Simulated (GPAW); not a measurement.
**Screening of a field by Sc2C(OH)2 MXene monolayer**

How does Sc2C(OH)2 MXene monolayer screen a perpendicular field?

Main program and level: GPAW 26.7.0; GPAW, PAW setups; layer in a repeated cell with vacuum, relaxation of atoms and in-plane cell, in the first sound run; inputs show where later runs differ.

Most raw output is cut from this account.

### 1. The starting structure

The cell holds 7 atoms: 2 H, 2 O, 2 Sc and 1 C. Cell: a = 3.226 Å, b = 3.226 Å, c = 20.810 Å, α = 90.0°, β = 90.0°, γ = 120.0°. Vacuum lies along c.

### 2. Relaxation

Forces are removed first; all later runs use this geometry.

The input, run.py:

```python
import json
import numpy as np
from ase import Atoms
from ase.filters import FrechetCellFilter
from ase.optimize import BFGS
from gpaw import GPAW, PW

slab = Atoms(
    ['H', 'O', 'Sc', 'C', 'Sc', 'O', 'H'],
    positions=[
        [-0.00000, 1.86258, 7.00000],
        [-0.00000, 1.86258, 7.98000],
        [1.61304, 0.93129, 9.13191],
        [0.00000, 0.00000, 10.40484],
        [-0.00000, 1.86258, 11.67776],
        [1.61304, 0.93129, 12.82968],
        [1.61304, 0.93129, 13.80968]],
    cell=[[3.22608, 0.0, 0.0], [-1.61304, 2.79387, 0.0], [0.0, 0.0, 20.8097]],
    pbc=[True, True, True])

slab.calc = GPAW(mode=PW(600), xc='PBE', kpts={'size': (12, 12, 1), 'gamma': True},
                 occupations={'name': 'fermi-dirac', 'width': 0.05}, nbands='160%',
                 convergence={'density': 1e-05}, maxiter=200,
                 symmetry={'tolerance': 1e-3}, txt='slab.txt')
result = {}
# The in-plane cell is free; stress needs a cell that repeats along all three vectors
path = []
opt = BFGS(FrechetCellFilter(slab, mask=[1, 1, 0, 0, 0, 1]), maxstep=0.2)
opt.attach(lambda: path.append((slab.get_potential_energy(), slab.positions.tolist(), slab.get_forces().tolist())))
result['relaxed'] = bool(opt.run(fmax=0.02, steps=45))
result['path'] = path
result['cell'] = slab.cell.tolist()
print('in-plane lattice', slab.cell.cellpar().round(4)[[0, 1, 5]])
energy = slab.get_potential_energy()
fermi = slab.calc.get_fermi_level()
v = slab.calc.get_electrostatic_potential().mean((0, 1)) - fermi
n = slab.calc.get_pseudo_density().mean((0, 1))
L = slab.cell[2, 2]
z = np.arange(len(v)) * L / len(v)
low, high = slab.positions[:, 2].min(), slab.positions[:, 2].max()
below, above = np.interp([low - 4.8, high + 4.8], z, v)
slopes = [np.interp(x, z, np.gradient(v, z)) for x in (low - 4.8, high + 4.8)]
eps = np.array([[slab.calc.get_eigenvalues(k, s) for k in range(len(slab.calc.get_ibz_k_points()))]
                for s in range(slab.calc.get_number_of_spins())]) - fermi
top, bottom = eps[eps < 0].max(), eps[eps > 0].min()
dipole = slab.get_dipole_moment()[2]
print(f'energy {energy:.4f} eV, Fermi level {fermi:.4f} eV, dipole {dipole:.5f} e A')
print(f'potential 4.8 A off the faces, from the Fermi level: lower {below:.4f} eV, upper {above:.4f} eV')
print(f'slope of the potential there: lower {slopes[0]:.5f}, upper {slopes[1]:.5f} eV/A')
print(f'nearest levels on the mesh: {top:.4f} and {bottom:.4f} eV')
print('magnetic moment', round(slab.get_magnetic_moment(), 3))
result.update(energy=energy, fermi=fermi, dipole=dipole, below=below, above=above, slopes=slopes, edges=[top, bottom],
              z=z.tolist(), v=v.tolist(), n=n.tolist(), positions=slab.positions.tolist(),
              forces=slab.get_forces(apply_constraint=False).tolist(), moments=slab.get_magnetic_moments().tolist())
json.dump(result, open('result.json', 'w'))
```

Command:

```console
$ OMP_NUM_THREADS=1 OPENBLAS_NUM_THREADS=1 python run.py
```

Elapsed: 7.1 min, on 1 thread of Intel Xeon Platinum 8488C (Sapphire Rapids), shared host; peak memory 0.5 GiB.

This step gave:

| Quantity | Value |
| --- | --- |
| dipole along the normal | -3.23e-4 e·Å |
| levels nearest the Fermi level on the mesh | -0.2079, 0.1499 eV from the Fermi level |

The electrostatic potential energy of an electron (without an applied field's), less the Fermi level, planar mean oscillates, so the rows of the table below give means over windows of 0.5 Å about each position, cut where the curve ends. Its maxima inside the range that stand out by 2 % of the span (Å: eV): 7.20: 0.372, 8.32: -4.69, 9.97: -4.28, 10.84: -4.28, 12.49: -4.69, 13.61: 0.376. Its minima: 6.94: -0.587, 7.89: -8.85, 9.10: -14.6, 10.40: -8.88, 11.71: -14.6, 12.92: -8.85, 13.87: -0.583.

Table of electrostatic potential energy of an electron (without an applied field's), less the Fermi level, planar mean by z; means over each step:

```tsv
z (Å)	electrostatic potential energy of an electron (without an applied field's), less the Fermi level, planar mean (eV)
0.0	1.30
0.5	1.30
1.0	1.30
1.5	1.30
2.0	1.30
2.5	1.30
3.0	1.30
3.5	1.29
4.0	1.29
4.5	1.29
5.0	1.27
5.5	1.23
6.0	1.10
6.5	0.498
7.0	-0.188
7.5	-2.16
8.0	-7.40
8.5	-6.26
9.0	-13.1
9.5	-9.65
10.0	-5.18
10.5	-7.46
11.0	-5.43
11.5	-12.5
12.0	-10.7
12.5	-5.58
13.0	-6.82
13.5	-0.312
14.0	-0.206
14.5	0.842
15.0	1.18
15.5	1.26
16.0	1.28
16.5	1.29
17.0	1.30
17.5	1.30
18.0	1.30
18.5	1.30
19.0	1.30
19.5	1.30
20.0	1.30
20.5	1.30
```

The pseudo valence density, planar mean oscillates, so the rows of the table below give means over windows of 1.21 Å about each position, cut where the curve ends. Its maxima inside the range that stand out by 2 % of the span (Å: e/Å³): 8.0: 0.812, 9.2: 1.21, 10.4: 0.474, 11.6: 1.21, 12.8: 0.812. Its minima: 8.5: 0.436, 9.9: 0.432, 10.9: 0.433, 12.3: 0.436.

Pseudo valence density, planar mean against z; means over each step:

```tsv
z (Å)	pseudo valence density, planar mean (e/Å³)
4.23	1.1e-4
5.45	0.00233
6.65	0.0934
7.87	0.578
9.07	0.835
10.29	0.460
11.50	0.825
12.71	0.612
13.91	0.160
15.12	0.00509
16.34	1.9e-4
17.54	2.3e-5
```

The relaxation lowered the energy of the cell by 0.162 eV (energies extrapolated to zero smearing; the optimiser's log prints free energies). The largest force left on a free atom is 0.012 eV/Å.

### 3. Plane waves, PBE

The work function is the vacuum plateau of the electrostatic potential less the Fermi level; a dipole layer lets the two faces have plateaus of their own.

This step: GPAW, PAW setups; slab in vacuum (GPAW 26.7.0).

The cell differs from the one that the last finished run ended in (c 20.810 → 20.961 Å).

The input, run.py:

```python
import json
import numpy as np
from ase import Atoms
from gpaw import GPAW, PW

slab = Atoms(
    ['H', 'O', 'Sc', 'C', 'Sc', 'O', 'H'],
    positions=[
        [0.00000, 1.88751, 7.00000],
        [0.00000, 1.88751, 7.96942],
        [1.63463, 0.94375, 9.21265],
        [-0.00000, -0.00000, 10.48046],
        [0.00000, 1.88751, 11.74826],
        [1.63463, 0.94375, 12.99150],
        [1.63463, 0.94375, 13.96092]],
    cell=[[3.26926, -0.0, 0.0], [-1.63463, 2.83126, 0.0], [0.0, 0.0, 20.9609]],
    pbc=[True, True, False])

slab.calc = GPAW(mode=PW(500), xc='PBE', kpts={'size': (12, 12, 1), 'gamma': True},
                 occupations={'name': 'fermi-dirac', 'width': 0.05}, nbands='160%',
                 convergence={'density': 1e-05}, maxiter=200,
                 poissonsolver={'dipolelayer': 'xy'},
                 symmetry={'tolerance': 1e-3}, txt='slab.txt')
result = {}
energy = slab.get_potential_energy()
fermi = slab.calc.get_fermi_level()
v = slab.calc.get_electrostatic_potential().mean((0, 1)) - fermi
n = slab.calc.get_pseudo_density().mean((0, 1))
L = slab.cell[2, 2]
z = np.arange(len(v)) * L / len(v)
low, high = slab.positions[:, 2].min(), slab.positions[:, 2].max()
below, above = np.interp([low - 4.8, high + 4.8], z, v)
slopes = [np.interp(x, z, np.gradient(v, z)) for x in (low - 4.8, high + 4.8)]
eps = np.array([[slab.calc.get_eigenvalues(k, s) for k in range(len(slab.calc.get_ibz_k_points()))]
                for s in range(slab.calc.get_number_of_spins())]) - fermi
top, bottom = eps[eps < 0].max(), eps[eps > 0].min()
dipole = slab.get_dipole_moment()[2]
print(f'energy {energy:.4f} eV, Fermi level {fermi:.4f} eV, dipole {dipole:.5f} e A')
print(f'potential 4.8 A off the faces, from the Fermi level: lower {below:.4f} eV, upper {above:.4f} eV')
print(f'slope of the potential there: lower {slopes[0]:.5f}, upper {slopes[1]:.5f} eV/A')
print(f'nearest levels on the mesh: {top:.4f} and {bottom:.4f} eV')
print('magnetic moment', round(slab.get_magnetic_moment(), 3))
result.update(energy=energy, fermi=fermi, dipole=dipole, below=below, above=above, slopes=slopes, edges=[top, bottom],
              z=z.tolist(), v=v.tolist(), n=n.tolist(), positions=slab.positions.tolist(),
              forces=slab.get_forces(apply_constraint=False).tolist(), moments=slab.get_magnetic_moments().tolist())
json.dump(result, open('result.json', 'w'))
```

Wall time 51 s (1 thread); peak memory 0.27 GiB.

This step gave:

| Quantity | Value |
| --- | --- |
| dipole along the normal | 2.39e-4 e·Å |
| levels nearest the Fermi level on the mesh | -0.2072, 0.1494 eV from the Fermi level |
| upper work function | 1.304 eV |
| lower work function | 1.309 eV |

The electrostatic potential energy of an electron (without an applied field's), less the Fermi level, planar mean oscillates, so the rows of the table below give means over windows of 1 Å about each position, cut where the curve ends. Its maxima inside the range that stand out by 2 % of the span (Å: eV): 7.3: 0.403, 8.4: -4.68, 10.0: -4.22, 10.9: -4.22, 12.5: -4.69, 13.7: 0.399. Its minima: 7.0: -0.570, 8.0: -8.80, 9.2: -14.6, 10.5: -8.88, 11.8: -14.6, 13.0: -8.81, 13.9: -0.574.

Table of electrostatic potential energy of an electron (without an applied field's), less the Fermi level, planar mean by z; means over each step:

```tsv
z (Å)	electrostatic potential energy of an electron (without an applied field's), less the Fermi level, planar mean (eV)
0	1.31
1	1.31
2	1.31
3	1.31
4	1.30
5	1.28
6	1.10
7	0.0181
8	-5.64
9	-11.1
10	-6.67
11	-6.77
12	-10.8
13	-5.46
14	0.0562
15	1.12
16	1.28
17	1.30
18	1.30
19	1.30
20	1.31
```

The pseudo valence density, planar mean by z:

z (Å), pseudo valence density, planar mean (e/Å³) and a bar:
```
     0.00       0.00 
     0.56       0.00 
     1.12       0.00 
     1.68       0.00 
     2.25       0.00 
     2.81       0.00 
     3.37       0.00 
     3.93       0.00 
     4.49       0.00 
     5.05       0.00 
     5.61       0.00 
     6.18       0.01 
     6.74       0.07 ##
     7.30       0.24 ######
     7.86       0.75 ###################
     8.42       0.48 ############
     8.98       0.96 ########################
     9.54       0.79 ###################
    10.11       0.44 ###########
    10.67       0.47 ############
    11.23       0.53 #############
    11.79       1.21 ##############################
    12.35       0.44 ###########
    12.91       0.81 ####################
    13.47       0.36 #########
    14.04       0.12 ###
    14.60       0.02 
    15.16       0.00 
    15.72       0.00 
    16.28       0.00 
    16.84       0.00 
    17.41       0.00 
    17.97       0.00 
    18.53       0.00 
    19.09       0.00 
    19.65       0.00 
    20.21       0.00 
    20.77       0.00
```

Force by atom:

```tsv
atom	x (eV/Å)	y (eV/Å)	z (eV/Å)	size
H1	0.000	0.000	-0.094	0.094
O2	0.000	0.000	0.111	0.111
Sc3	0.000	0.000	-0.012	0.012
C4	0.000	0.000	0.000	0.000
Sc5	0.000	0.000	0.012	0.012
O6	0.000	0.000	-0.111	0.111
H7	0.000	0.000	0.094	0.094
```

The potential is flat to 0.001 eV/Å where it is read, so the vacuum is wide enough.

### 4. Field on

A uniform field along the normal polarises the slab; the atoms stay fixed, so this is the electronic response alone.

Changes to run.py since step 3:

```diff
@@ -4,2 +4,3 @@
 from gpaw import GPAW, PW
+from gpaw.external import ConstantElectricField
 
@@ -22,2 +23,3 @@
                  poissonsolver={'dipolelayer': 'xy'},
+                 external=ConstantElectricField(-0.2, [0, 0, 1]),
                  symmetry={'tolerance': 1e-3}, txt='slab.txt')
```

Run time: 3.9 min. Hardware: 1 thread; peak memory 0.58 GiB.

This step gave:

| Property | Result |
| --- | --- |
| dipole along the normal | -0.09283 e·Å |
| levels nearest the Fermi level on the mesh | -0.09453, 0.03003 eV from the Fermi level |
| potential below the slab, the applied field's own ramp left out | 0.7076 eV from the Fermi level |
| potential above the slab, the applied field's own ramp left out | 2.512 eV from the Fermi level |

The electrostatic potential energy of an electron (without an applied field's), less the Fermi level, planar mean oscillates, so the rows of the table below give means over windows of 0.5 Å about each position, cut where the curve ends. Its maxima inside the range that stand out by 2 % of the span (Å: eV): 7.30: -0.0449, 8.42: -4.95, 10.01: -4.20, 10.95: -4.02, 12.54: -4.17, 13.66: 1.14, 20.49: 2.52. Its minima: 7.02: -1.06, 7.95: -9.15, 9.17: -14.7, 10.48: -8.78, 11.79: -14.2, 13.01: -8.19, 13.94: 0.223.

The electrostatic potential energy of an electron (without an applied field's), less the Fermi level, planar mean by z; means over each step:

```tsv
z (Å)	electrostatic potential energy of an electron (without an applied field's), less the Fermi level, planar mean (eV)
0.0	1.29
0.5	0.766
1.0	0.710
1.5	0.709
2.0	0.708
2.5	0.707
3.0	0.706
3.5	0.704
4.0	0.702
4.5	0.699
5.0	0.691
5.5	0.667
6.0	0.573
6.5	0.124
7.0	-0.731
7.5	-1.63
8.0	-7.81
8.5	-6.01
9.0	-12.5
9.5	-11.0
10.0	-5.03
10.5	-7.57
11.0	-4.87
11.5	-11.2
12.0	-11.4
12.5	-5.09
13.0	-6.72
13.5	-0.138
14.0	0.553
14.5	1.63
15.0	2.13
15.5	2.29
16.0	2.37
16.5	2.42
17.0	2.45
17.5	2.48
18.0	2.49
18.5	2.51
19.0	2.52
19.5	2.52
20.0	2.52
20.5	2.44
```

Force by atom:

```tsv
atom	x (eV/Å)	y (eV/Å)	z (eV/Å)	size
H1	0.000	0.000	-0.094	0.094
O2	0.000	0.000	0.155	0.155
Sc3	0.000	0.000	-0.099	0.099
C4	0.000	0.000	0.036	0.036
Sc5	0.000	0.000	0.015	0.015
O6	0.000	0.000	-0.110	0.110
H7	0.000	0.000	0.104	0.104
```

The dipole is now -0.0928 e Å, against 2.4e-4 in the run without a field.

### 5. In a field

Changes to run.py since step 4:

```diff
@@ -23,3 +23,3 @@
                  poissonsolver={'dipolelayer': 'xy'},
-                 external=ConstantElectricField(-0.2, [0, 0, 1]),
+                 external=ConstantElectricField(-0.1, [0, 0, 1]),
                  symmetry={'tolerance': 1e-3}, txt='slab.txt')
```

Run time: 3.8 min. Hardware: 1 thread; peak memory 0.58 GiB.

This step gave:

| Property | Result |
| --- | --- |
| dipole along the normal | -0.04259 e·Å |
| levels nearest the Fermi level on the mesh | -0.1524, 0.09433 eV from the Fermi level |
| potential below the slab, the applied field's own ramp left out | 0.9910 eV from the Fermi level |
| potential above the slab, the applied field's own ramp left out | 1.822 eV from the Fermi level |

The electrostatic potential energy of an electron (without an applied field's), less the Fermi level, planar mean oscillates, so the rows of the table below give means over windows of 0.5 Å about each position, cut where the curve ends. Its maxima inside the range that stand out by 2 % of the span (Å: eV): 7.30: 0.173, 8.42: -4.82, 10.01: -4.21, 10.95: -4.12, 12.54: -4.43, 13.66: 0.757. Its minima: 7.02: -0.821, 7.95: -8.98, 9.17: -14.7, 10.48: -8.83, 11.79: -14.4, 13.01: -8.51, 13.94: -0.192.

Table of electrostatic potential energy of an electron (without an applied field's), less the Fermi level, planar mean by z; means over each step:

```tsv
z (Å)	electrostatic potential energy of an electron (without an applied field's), less the Fermi level, planar mean (eV)
0.0	1.26
0.5	1.02
1.0	0.992
1.5	0.992
2.0	0.991
2.5	0.991
3.0	0.990
3.5	0.989
4.0	0.987
4.5	0.983
5.0	0.974
5.5	0.947
6.0	0.848
6.5	0.386
7.0	-0.493
7.5	-1.42
8.0	-7.65
8.5	-5.89
9.0	-12.4
9.5	-10.9
10.0	-5.04
10.5	-7.62
11.0	-4.98
11.5	-11.4
12.0	-11.6
12.5	-5.36
13.0	-7.03
13.5	-0.506
14.0	0.132
14.5	1.15
15.0	1.61
15.5	1.72
16.0	1.77
16.5	1.79
17.0	1.80
17.5	1.81
18.0	1.82
18.5	1.82
19.0	1.82
19.5	1.82
20.0	1.82
20.5	1.79
```

Force by atom:

```tsv
atom	x (eV/Å)	y (eV/Å)	z (eV/Å)	size
H1	0.000	0.000	-0.093	0.093
O2	0.000	0.000	0.130	0.130
Sc3	0.000	0.000	-0.050	0.050
C4	0.000	0.000	0.022	0.022
Sc5	0.000	0.000	-0.002	0.002
O6	0.000	0.000	-0.106	0.106
H7	0.000	0.000	0.098	0.098
```

The dipole is now -0.0426 e Å, against 2.4e-4 in the run without a field.

### 6. Field on

Changes to run.py since step 5:

```diff
@@ -23,3 +23,3 @@
                  poissonsolver={'dipolelayer': 'xy'},
-                 external=ConstantElectricField(-0.1, [0, 0, 1]),
+                 external=ConstantElectricField(-0.05, [0, 0, 1]),
                  symmetry={'tolerance': 1e-3}, txt='slab.txt')
```

It took 3.6 min on 1 thread; peak memory 0.58 GiB.

### 7. In a field

Changes to run.py since step 6:

```diff
@@ -23,3 +23,3 @@
                  poissonsolver={'dipolelayer': 'xy'},
-                 external=ConstantElectricField(-0.05, [0, 0, 1]),
+                 external=ConstantElectricField(0.05, [0, 0, 1]),
                  symmetry={'tolerance': 1e-3}, txt='slab.txt')
```

Wall time 3.8 min (1 thread); peak memory 0.57 GiB.

[end of part 1 of 2]

[Logs are printed without paths, hosts, clocks, repeated set-up lines and the standing remarks that a program may print on its own settings, such as how far it seeks lower states.]

[Hosts, paths, dates, database ids (printed as entryN), source tags and the programs' standing remarks are cut or masked in the printed files.]
